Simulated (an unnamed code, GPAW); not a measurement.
## Cutoff, mesh and smearing for puckered GeS bilayer, AB

How do cutoff, mesh, smearing and the dipole layer change the work function of puckered GeS bilayer, AB? Where a layer proves gapped, the work function hangs on where the smearing puts the Fermi level, and the band edges take its place.

Program: GPAW 26.7.0 and the unnamed code. Level of theory: unnamed-code plane waves; layer without images along its normal, relaxation of atoms and in-plane cell, with D3(BJ) dispersion; PAW set soft_1, in the first sound run; inputs show where later runs differ. Results are calculated unless marked as measured.

Report form: the programs' logs are mostly left out.

### Step 1. Starting point

The cell holds 8 atoms: 4 Ge and 4 S. Its edges and angles: a = 4.470 Å, b = 3.670 Å, c = 25.880 Å, α = 90.0°, β = 90.0°, γ = 90.0°. Regions: layer 1: puckered GeS, 4 atoms (2 Ge and 2 S); layer 2: puckered GeS, 4 atoms (2 Ge and 2 S). Vacuum lies along c.

### Step 2. Relaxing the atoms

The atoms are relaxed first, since the surface dipole, and with it the work function, follows the positions of the outer layers.

input.yaml reads:

```yaml
crystal:
  lattice:
    - [4.47, 0.0, 0.0]
    - [0.0, 3.67, 0.0]
    - [0.0, 0.0, 25.8799999985]
  atoms:
    - { symbol: Ge, position: [0.06, 0.0, 0.3477588872] }
    - { symbol: S, position: [0.44, 0.5, 0.3516228748] }
    - { symbol: S, position: [0.94, 0.0, 0.4381761978] }
    - { symbol: Ge, position: [0.56, 0.5, 0.4420401855] }
    - { symbol: Ge, position: [0.06, 0.5, 0.5579598145] }
    - { symbol: S, position: [0.44, 0.0, 0.5618238022] }
    - { symbol: S, position: [0.94, 0.5, 0.6483771252] }
    - { symbol: Ge, position: [0.56, 0.0, 0.6522411128] }
  periodic: [true, true, false]
kpoints:
  mp_grid: { grid: [6, 8, 1] }
hamiltonian:
  xc: pbe
  dispersion: d3bj
  pseudopotentials: { kind: paw, paw: { folder: soft_1 } }
scf:
  occupations: { method: fermi_dirac, width: 0.05 }
relax:
  f_tol: 0.01
  max_steps: 90
  cell: {}
```

Command:

```sh
$ dft run input.yaml --threads 4 --pin off --max-ram 8192MiB --backend cpu --events-out ev --progress --plain --runs-dir out
```

Wall time 83 s (4 threads of Intel Xeon Platinum 8488C (Sapphire Rapids), shared host); peak memory 1.3 GiB.

The steps of the relaxation:

```csv
step,energy less that of the first step (eV),largest force component (eV/Å),volume (Å³)
1,0.0000,0.2594,648.98
2,-0.0395,0.1553,631.69
3,-0.0725,0.1269,633.57
4,-0.0697,0.1890,633.56
5,-0.0894,0.0315,630.31
6,-0.0915,0.0390,628.18
7,-0.0918,0.0150,626.59
8,-0.0919,0.0010,627.49
9*,-0.0912,0.0011,627.49
```

Relaxation steps marked * repeat the geometry before them on a plane-wave basis chosen anew for their cell, so energy and pressure can jump there. Relaxation step 4 was tried and not accepted.

The run keeps the 4 symmetry operations that it works with, so distortions that break them were not tested.

```csv
cell as run,before,after,change
a (Å),4.470,4.291,-4.0 %
b (Å),3.670,3.696,+0.7 %
```

The atoms that moved most (Å, along periodic axes as changes of fractional coordinates times the final cell, across vacuum about the mean position):

```csv
atom,dx,dy,dz,length
Ge5,0.009,0.000,-0.120,0.120
Ge4,0.009,0.000,0.120,0.120
S2,-0.006,0.000,0.083,0.084
S7,-0.006,0.000,-0.083,0.084
Ge8,-0.008,0.000,0.044,0.044
Ge1,-0.008,0.000,-0.044,0.044
S6,0.005,0.000,0.022,0.022
S3,0.005,0.000,-0.022,0.022
```

This step gave:

| Property | Result |
| --- | --- |
| free energy | -20792.3447 eV |
| gap by band count | 1.430 eV |
| symmetry operations | 4 |

The relaxation lowered the energy of the cell by 0.0912 eV.

### Step 3. The slab's potential

With the geometry fixed, the planar mean of the potential gives the vacuum level on each side.

This step: GPAW, PAW setups; slab in vacuum (GPAW 26.7.0).

The cell differs from the one that the last finished run ended in (c 39.560 → 25.967 Å).

run.py reads:

```python
import json
import numpy as np
from ase import Atoms
from gpaw import GPAW, PW

slab = Atoms(
    ['Ge', 'S', 'S', 'Ge', 'Ge', 'S', 'S', 'Ge'],
    positions=[
        [0.24962, 0.00000, 9.00000],
        [1.88222, 1.84814, 9.22683],
        [4.03880, -0.00000, 11.36168],
        [2.41188, 1.84814, 11.60317],
        [0.26624, 1.84814, 14.36384],
        [1.89317, -0.00000, 14.60533],
        [4.02786, 1.84814, 16.74019],
        [2.39526, 0.00000, 16.96701]],
    cell=[[4.29126, 0.0, 0.0], [0.0, 3.69627, 0.0], [0.0, 0.0, 25.967]],
    pbc=[True, True, False])

slab.calc = GPAW(mode=PW(400), xc='PBE', kpts={'size': (6, 8, 1), 'gamma': True},
                 occupations={'name': 'fermi-dirac', 'width': 0.05}, nbands='200%',
                 convergence={'density': 1e-05}, maxiter=200,
                 poissonsolver={'dipolelayer': 'xy'},
                 symmetry={'tolerance': 1e-3}, txt='slab.txt')
result = {}
energy = slab.get_potential_energy()
fermi = slab.calc.get_fermi_level()
v = slab.calc.get_electrostatic_potential().mean((0, 1)) - fermi
n = slab.calc.get_pseudo_density().mean((0, 1))
L = slab.cell[2, 2]
z = np.arange(len(v)) * L / len(v)
low, high = slab.positions[:, 2].min(), slab.positions[:, 2].max()
below, above = np.interp([low - 6.8, high + 6.8], z, v)
slopes = [np.interp(x, z, np.gradient(v, z)) for x in (low - 6.8, high + 6.8)]
eps = np.array([[slab.calc.get_eigenvalues(k, s) for k in range(len(slab.calc.get_ibz_k_points()))]
                for s in range(slab.calc.get_number_of_spins())]) - fermi
top, bottom = eps[eps < 0].max(), eps[eps > 0].min()
dipole = slab.get_dipole_moment()[2]
print(f'energy {energy:.4f} eV, Fermi level {fermi:.4f} eV, dipole {dipole:.5f} e A')
print(f'potential 6.8 A off the faces, from the Fermi level: lower {below:.4f} eV, upper {above:.4f} eV')
print(f'slope of the potential there: lower {slopes[0]:.5f}, upper {slopes[1]:.5f} eV/A')
print(f'nearest levels on the mesh: {top:.4f} and {bottom:.4f} eV')
print('magnetic moment', round(slab.get_magnetic_moment(), 3))
result.update(energy=energy, fermi=fermi, dipole=dipole, below=below, above=above, slopes=slopes, edges=[top, bottom],
              z=z.tolist(), v=v.tolist(), n=n.tolist(), positions=slab.positions.tolist(),
              forces=slab.get_forces(apply_constraint=False).tolist(), moments=slab.get_magnetic_moments().tolist())
json.dump(result, open('result.json', 'w'))
```

Command:

```sh
$ OMP_NUM_THREADS=1 OPENBLAS_NUM_THREADS=1 python run.py
```

Numbers from this step:

```
dipole along the normal                    : 0.003233 e·Å
levels nearest the Fermi level on the mesh : -0.7187, 0.7006 eV from the Fermi level
upper work function                        : 4.187 eV
lower work function                        : 4.187 eV
upper ionisation energy                    : 4.905 eV
```

The electrostatic potential energy of an electron (without an applied field's), less the Fermi level, planar mean oscillates, so the rows of the table below give means over windows of 1 Å about each position, cut where the curve ends. Its maxima inside the range that stand out by 2 % of the span (Å: eV): 10.3: 1.05, 13.0: 2.79, 15.7: 1.05. Its minima: 9.2: -19.6, 11.5: -19.7, 14.5: -19.7, 16.8: -19.6.

Electrostatic potential energy of an electron (without an applied field's), less the Fermi level, planar mean against z; means over each step:

```csv
z (Å),"electrostatic potential energy of an electron (without an applied field's), less the Fermi level, planar mean (eV)"
0,4.19
1,4.19
2,4.19
3,4.19
4,4.19
5,4.19
6,4.18
7,4.02
8,1.23
9,-14.3
10,-2.22
11,-9.41
12,-8.01
13,2.20
14,-8.68
15,-8.76
16,-2.65
17,-14.0
18,1.49
19,4.04
20,4.18
21,4.19
22,4.19
23,4.19
24,4.19
25,4.19
```

The pseudo valence density, planar mean oscillates, so the rows of the table below give means over windows of 0.5 Å about each position, cut where the curve ends. Its maxima inside the range that stand out by 2 % of the span (Å: e/Å³): 8.66: 0.323, 9.52: 0.377, 11.04: 0.370, 11.90: 0.314, 14.07: 0.314, 14.93: 0.370, 16.45: 0.377, 17.31: 0.323. Its minima: 9.09: 0.228, 10.39: 0.185, 11.69: 0.242, 12.98: 0.0676, 14.28: 0.242, 15.58: 0.185, 16.88: 0.228.

Pseudo valence density, planar mean against z; means over each step:

```csv
z (Å),"pseudo valence density, planar mean (e/Å³)"
5.0,2.0e-5
5.5,8.2e-5
6.0,3.4e-4
6.5,0.00148
7.0,0.00648
7.5,0.0267
8.0,0.105
8.5,0.267
9.0,0.266
9.5,0.338
10.0,0.232
10.5,0.215
11.0,0.334
11.5,0.271
12.0,0.277
12.5,0.146
13.0,0.0768
13.5,0.155
14.0,0.280
14.5,0.276
15.0,0.327
15.5,0.211
16.0,0.241
16.5,0.336
17.0,0.267
17.5,0.261
18.0,0.0946
18.5,0.0248
19.0,0.00592
19.5,0.00130
20.0,3.1e-4
20.5,7.5e-5
21.0,1.7e-5
```

Force by atom:

```csv
atom,x (eV/Å),y (eV/Å),z (eV/Å),size
Ge1,-0.0093,0.0000,-0.0551,0.0558
S2,0.0187,0.0000,-0.0360,0.0406
S3,-0.0067,0.0000,0.0279,0.0286
Ge4,-0.0025,0.0000,-0.0146,0.0149
Ge5,-0.0024,0.0000,0.0147,0.0149
S6,-0.0067,0.0000,-0.0279,0.0287
S7,0.0187,0.0000,0.0360,0.0406
Ge8,-0.0094,0.0000,0.0550,0.0558
```

The layer is gapped, so the Fermi level lies somewhere inside the gap, set by smearing and numerics, and these work functions are no property of the material; the band edges below the vacuum level are. The potential is flat to 2.3e-4 eV/Å where it is read, so the vacuum is wide enough. The geometry is the other program's minimum (found with a dispersion term); here the largest force on a free atom is 0.056 eV/Å.

### Step 4. Cutoff 200

The cutoff limits how sharply the smooth valence waves can vary, which tells mostly near the atoms.

run.py, as its differences from that of step 3:

```diff
@@ -19,3 +19,3 @@
 
-slab.calc = GPAW(mode=PW(400), xc='PBE', kpts={'size': (6, 8, 1), 'gamma': True},
+slab.calc = GPAW(mode=PW(200), xc='PBE', kpts={'size': (6, 8, 1), 'gamma': True},
                  occupations={'name': 'fermi-dirac', 'width': 0.05}, nbands='200%',
```

The run finished. A setting was moved off its sound value on purpose, so it serves as a test and not as the result.

The fault put into the input: a cutoff under that of the base run: the energy of the cell lies 0.17 eV from the base value, and the gap on the mesh is 1.43 eV against 1.42 (ecut = 200).

The two runs compared:

```csv
quantity,this run,sound run,difference
dipole along the normal (e·Å),0.0032292,0.0032331,-3.9e-6
upper work function (eV),4.1832,4.1868,-0.00354
lower work function (eV),4.1832,4.1868,-0.00358
upper ionisation energy (eV),4.9052,4.9055,-2.7e-4
```

### Step 5. Cutoff 300

run.py, as its differences from that of step 4:

```diff
@@ -19,3 +19,3 @@
 
-slab.calc = GPAW(mode=PW(200), xc='PBE', kpts={'size': (6, 8, 1), 'gamma': True},
+slab.calc = GPAW(mode=PW(300), xc='PBE', kpts={'size': (6, 8, 1), 'gamma': True},
                  occupations={'name': 'fermi-dirac', 'width': 0.05}, nbands='200%',
```

The run finished. A setting was moved off its sound value on purpose, so it serves as a test and not as the result.

The fault put into the input: a cutoff under that of the base run: the energy of the cell lies 0.073 eV from the base value, and the gap on the mesh is 1.42 eV against 1.42 (ecut = 300).

Side by side:

```csv
quantity,this run,sound run,difference
dipole along the normal (e·Å),0.0032320,0.0032331,-1.1e-6
upper work function (eV),4.1865,4.1868,-2.7e-4
lower work function (eV),4.1865,4.1868,-2.8e-4
upper ionisation energy (eV),4.9050,4.9055,-5.1e-4
```

### Step 6. Cutoff 700: ecut = 700

run.py, as its differences from that of step 5:

```diff
@@ -19,3 +19,3 @@
 
-slab.calc = GPAW(mode=PW(300), xc='PBE', kpts={'size': (6, 8, 1), 'gamma': True},
+slab.calc = GPAW(mode=PW(700), xc='PBE', kpts={'size': (6, 8, 1), 'gamma': True},
                  occupations={'name': 'fermi-dirac', 'width': 0.05}, nbands='200%',
```

Numbers from this step:

```
dipole along the normal                    : 0.003235 e·Å
levels nearest the Fermi level on the mesh : -0.7182, 0.7000 eV from the Fermi level
```

The electrostatic potential energy of an electron (without an applied field's), less the Fermi level, planar mean oscillates, so the rows of the table below give means over windows of 1 Å about each position, cut where the curve ends. Its maxima inside the range that stand out by 2 % of the span (Å: eV): 10.3: 1.05, 13.0: 2.79, 15.7: 1.05. Its minima: 9.2: -19.8, 11.4: -19.7, 14.5: -19.7, 16.8: -19.8.

The electrostatic potential energy of an electron (without an applied field's), less the Fermi level, planar mean by z; means over each step:

```csv
z (Å),"electrostatic potential energy of an electron (without an applied field's), less the Fermi level, planar mean (eV)"
0,4.19
1,4.19
2,4.19
3,4.19
4,4.19
5,4.19
6,4.18
7,4.02
8,1.23
9,-14.3
10,-2.19
11,-9.43
12,-8.03
13,2.21
14,-8.68
15,-8.76
16,-2.62
17,-14.1
18,1.48
19,4.04
20,4.18
21,4.19
22,4.19
23,4.19
24,4.19
25,4.19
```

The pseudo valence density, planar mean oscillates, so the rows of the table below give means over windows of 1 Å about each position, cut where the curve ends. Its maxima inside the range that stand out by 2 % of the span (Å: e/Å³): 8.6: 0.321, 9.4: 0.370, 11.0: 0.370, 12.0: 0.316, 14.0: 0.316, 14.9: 0.370, 16.6: 0.370, 17.4: 0.321. Its minima: 9.1: 0.228, 10.2: 0.183, 11.5: 0.229, 13.0: 0.0677, 14.4: 0.229, 15.7: 0.183, 16.9: 0.228.

Pseudo valence density, planar mean against z; means over each step:

z (Å), pseudo valence density, planar mean (e/Å³) and a bar:
```
        5      0.000 
        6      0.000 
        7      0.008 #
        8      0.121 ############
        9      0.291 #############################
       10      0.249 #########################
       11      0.300 ##############################
       12      0.249 #########################
       13      0.092 #########
       14      0.252 #########################
       15      0.297 ##############################
       16      0.255 ##########################
       17      0.289 #############################
       18      0.112 ###########
       19      0.007 #
       20      0.000 
       21      0.000
```

Force by atom:

```csv
atom,x (eV/Å),y (eV/Å),z (eV/Å),size
Ge1,-0.0099,0.0000,-0.0548,0.0557
S2,0.0194,0.0000,-0.0367,0.0415
S3,-0.0062,0.0000,0.0284,0.0291
Ge4,-0.0032,0.0000,-0.0149,0.0153
Ge5,-0.0031,0.0000,0.0146,0.0149
S6,-0.0063,0.0000,-0.0287,0.0293
S7,0.0194,0.0000,0.0368,0.0416
Ge8,-0.0099,0.0000,0.0550,0.0559
```

The highest filled level lies 0.718 eV under the Fermi level, so the ionisation energy from the upper face is 4.187 + 0.718 = 4.905 eV, against 4.905 eV in the base run.

### Step 7. K mesh 2×3

The mesh in the plane samples the bands: a metal's Fermi level needs it dense, and band edges must lie on it.

run.py, as its differences from that of step 6:

```diff
@@ -19,3 +19,3 @@
 
-slab.calc = GPAW(mode=PW(700), xc='PBE', kpts={'size': (6, 8, 1), 'gamma': True},
+slab.calc = GPAW(mode=PW(400), xc='PBE', kpts={'size': (2, 3, 1), 'gamma': True},
                  occupations={'name': 'fermi-dirac', 'width': 0.05}, nbands='200%',
```

The run finished with changed settings (kpts = [2, 3]); it serves as a test.

The two runs compared:

```csv
quantity,this run,sound run,difference
dipole along the normal (e·Å),0.0032248,0.0032331,-8.3e-6
upper work function (eV),4.1665,4.1868,-0.0203
lower work function (eV),4.1664,4.1868,-0.0204
upper ionisation energy (eV),4.8695,4.9055,-0.0359
```

One result that differs is the upper ionisation energy, 4.87 eV against 4.91 eV.

### Step 8. K mesh 4×5

run.py, as its differences from that of step 7:

```diff
@@ -19,3 +19,3 @@
 
-slab.calc = GPAW(mode=PW(400), xc='PBE', kpts={'size': (2, 3, 1), 'gamma': True},
+slab.calc = GPAW(mode=PW(400), xc='PBE', kpts={'size': (4, 5, 1), 'gamma': True},
                  occupations={'name': 'fermi-dirac', 'width': 0.05}, nbands='200%',
```

The run finished with changed settings (kpts = [4, 5]); it serves as a test.

The two runs compared:

```csv
quantity,this run,sound run,difference
dipole along the normal (e·Å),0.0032400,0.0032331,6.9e-6
upper work function (eV),4.1977,4.1868,0.0109
lower work function (eV),4.1978,4.1868,0.0110
upper ionisation energy (eV),4.9042,4.9055,-0.00123
```

### Step 9. K mesh 9×12: kpts = [9, 12]

run.py, as its differences from that of step 8:

```diff
@@ -19,3 +19,3 @@
 
-slab.calc = GPAW(mode=PW(400), xc='PBE', kpts={'size': (4, 5, 1), 'gamma': True},
+slab.calc = GPAW(mode=PW(400), xc='PBE', kpts={'size': (9, 12, 1), 'gamma': True},
                  occupations={'name': 'fermi-dirac', 'width': 0.05}, nbands='200%',
```

This step gave:

```yaml
dipole_along_the_normal: 0.003236 e·Å
levels_nearest_the_fermi_level_on_the_mesh: -0.7193, 0.7000 eV from the Fermi level
upper_work_function: 4.186 eV
lower_work_function: 4.186 eV
upper_ionisation_energy: 4.906 eV
```

The electrostatic potential energy of an electron (without an applied field's), less the Fermi level, planar mean by z:

```csv
z (Å),"electrostatic potential energy of an electron (without an applied field's), less the Fermi level, planar mean (eV)"
0.0,4.19
0.5,4.19
1.0,4.19
1.5,4.19
2.0,4.19
2.5,4.19
3.0,4.19
3.5,4.19
4.0,4.19
4.5,4.19
5.0,4.18
5.5,4.18
6.0,4.18
6.5,4.16
7.0,4.07
7.5,3.68
8.0,2.05
8.5,-4.47
9.0,-18.2
9.5,-11.6
10.0,-0.489
10.5,0.352
11.0,-8.63
11.5,-19.4
12.0,-6.93
12.5,1.12
13.0,2.78
13.5,0.862
14.0,-7.86
14.5,-19.7
15.0,-7.66
15.5,0.531
16.0,-0.823
16.5,-12.7
17.0,-17.5
17.5,-3.74
18.0,2.22
18.5,3.73
19.0,4.08
19.5,4.16
20.0,4.18
20.5,4.18
21.0,4.18
21.5,4.19
22.0,4.19
22.5,4.19
23.0,4.19
23.5,4.19
24.0,4.19
24.5,4.19
25.0,4.19
25.5,4.19
```

The highest filled level lies 0.719 eV under the Fermi level, so the ionisation energy from the upper face is 4.186 + 0.719 = 4.906 eV, against 4.905 eV in the base run.

### Step 10. Scheme Fermi-Dirac, smearing 0.01

Smearing changes the occupations near the Fermi level, and with them the level itself. Smearing helps the SCF of a metal converge, but it blurs occupations at band edges near the Fermi level.

run.py, as its differences from that of step 9:

```diff
@@ -19,4 +19,4 @@
 
-slab.calc = GPAW(mode=PW(400), xc='PBE', kpts={'size': (9, 12, 1), 'gamma': True},
-                 occupations={'name': 'fermi-dirac', 'width': 0.05}, nbands='200%',
+slab.calc = GPAW(mode=PW(400), xc='PBE', kpts={'size': (6, 8, 1), 'gamma': True},
+                 occupations={'name': 'fermi-dirac', 'width': 0.01}, nbands='200%',
                  convergence={'density': 1e-05}, maxiter=200,
```

Numbers from this step:

| Property | Result |
| --- | --- |
| dipole along the normal | 0.003233 e·Å |
| levels nearest the Fermi level on the mesh | -0.5642, 0.8551 eV from the Fermi level |
| upper work function | 4.341 eV |
| lower work function | 4.341 eV |
| upper ionisation energy | 4.905 eV |

(Continued in part 2 of 2.)

[Logs are printed without paths, hosts, clocks, repeated set-up lines and the standing remarks that a program may print on its own settings, such as how far it seeks lower states.]

[Hosts, paths, dates, database ids (printed as entryN), source tags and the programs' standing remarks are cut or masked in the printed files.]
